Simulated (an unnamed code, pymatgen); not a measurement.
# What cell gives these lines?

A single-phase powder gives the lines below with neutrons of λ = 1.494 Å. Its formula is NaHfAl3.

The pattern is calculated, not measured: kinematic powder neutron diffraction, constant wavelength, bound coherent scattering lengths of natural elements, Lorentz factor 1/(sin² θ cos θ), nuclear scattering alone (pymatgen; no thermal factor). Listed are lines of intensity 1 or more between 0° and 55°.

2θ in degrees (relative intensity): 11.276 (56), 22.520 (15), 22.662 (5.2), 27.731 (31), 31.003 (13), 33.087 (64), 34.281 (30), 36.105 (1.1), 38.746 (100), 44.416 (51), 45.974 (15), 46.202 (8.8), 46.277 (10), 46.888 (23), 50.355 (6.7), 50.426 (4.8), 53.171 (19)

Find the lattice, the cell and the symmetry.

A cell with tetragonal axes accounts for every line: 1/d² = (h² + k²)/a² + l²/c². Least squares over the listed lines gives 1/a² = 0.064004 and 1/c² = 0.004324 Å⁻².

```
2θ (°)  1/d² obs  hkl  1/d² calc
11.276   0.01730  002    0.01730
22.520   0.06833  101    0.06833
22.662   0.06918  004    0.06918
27.731   0.10292  103    0.10292
31.003   0.12801  110    0.12801
33.087   0.14530  112    0.14530
34.281   0.15566  006    0.15566
36.105   0.17210  105    0.17210
38.746   0.19719  114    0.19719
44.416   0.25602  200    0.25601
45.974   0.27331  202    0.27331
46.202   0.27588  107    0.27587
46.277   0.27672  008    0.27672
46.888   0.28366  116    0.28366
50.355   0.32434  211    0.32434
50.426   0.32520  204    0.32520
53.171   0.35893  213    0.35893
```

Cell: a = 3.9527 Å, c = 15.2078 Å; volume 237.6 Å³.

All indices obey h+k+l=2n, so the lattice is body-centred (I). The space group sets no further condition on zones or rows. Absences alone leave I4, I-4, I4/m, I422, I4mm, I-4m2, I-42m and I4/mmm; intensities must choose among them.

In the model, 2 formula units of NaHfAl3 fill the cell, 23.8 Å³ a site, density 3.95 g/cm³.

The structure behind the pattern is NaHfAl₃ in I4mm (no. 107):

| site | atom | x | y | z |
| --- | --- | --- | --- | --- |
| 2a | Hf | 1/2 | 1/2 | 0.4098 |
| 4b | Al | 0 | 1/2 | 0.2717 |
| 2a | Al | 0 | 0 | 0.4042 |
| 2a | Na | 1/2 | 1/2 | 0.1003 |

The structure is made up (other elements in a known structure type) and was relaxed with DFT (PBE) in that symmetry; it need not be stable.

Measured cost of the runs behind these results (NaHfAl3), all on 4 threads of Arm Neoverse V1, shared host:

| program | run | level | atoms | k-mesh | cutoff | wall time |
| --- | --- | --- | --- | --- | --- | --- |
| pymatgen | neutron powder pattern | – | – | – | – | 1.4 s |
| unnamed code | cell relaxation | PBE | 5 | 9×9×9 | 420 eV | 1.8 min |

[Logs are printed without paths, hosts, clocks, repeated set-up lines and the standing remarks that a program may print on its own settings, such as how far it seeks lower states.]

[A formula made up here can match a known compound.]
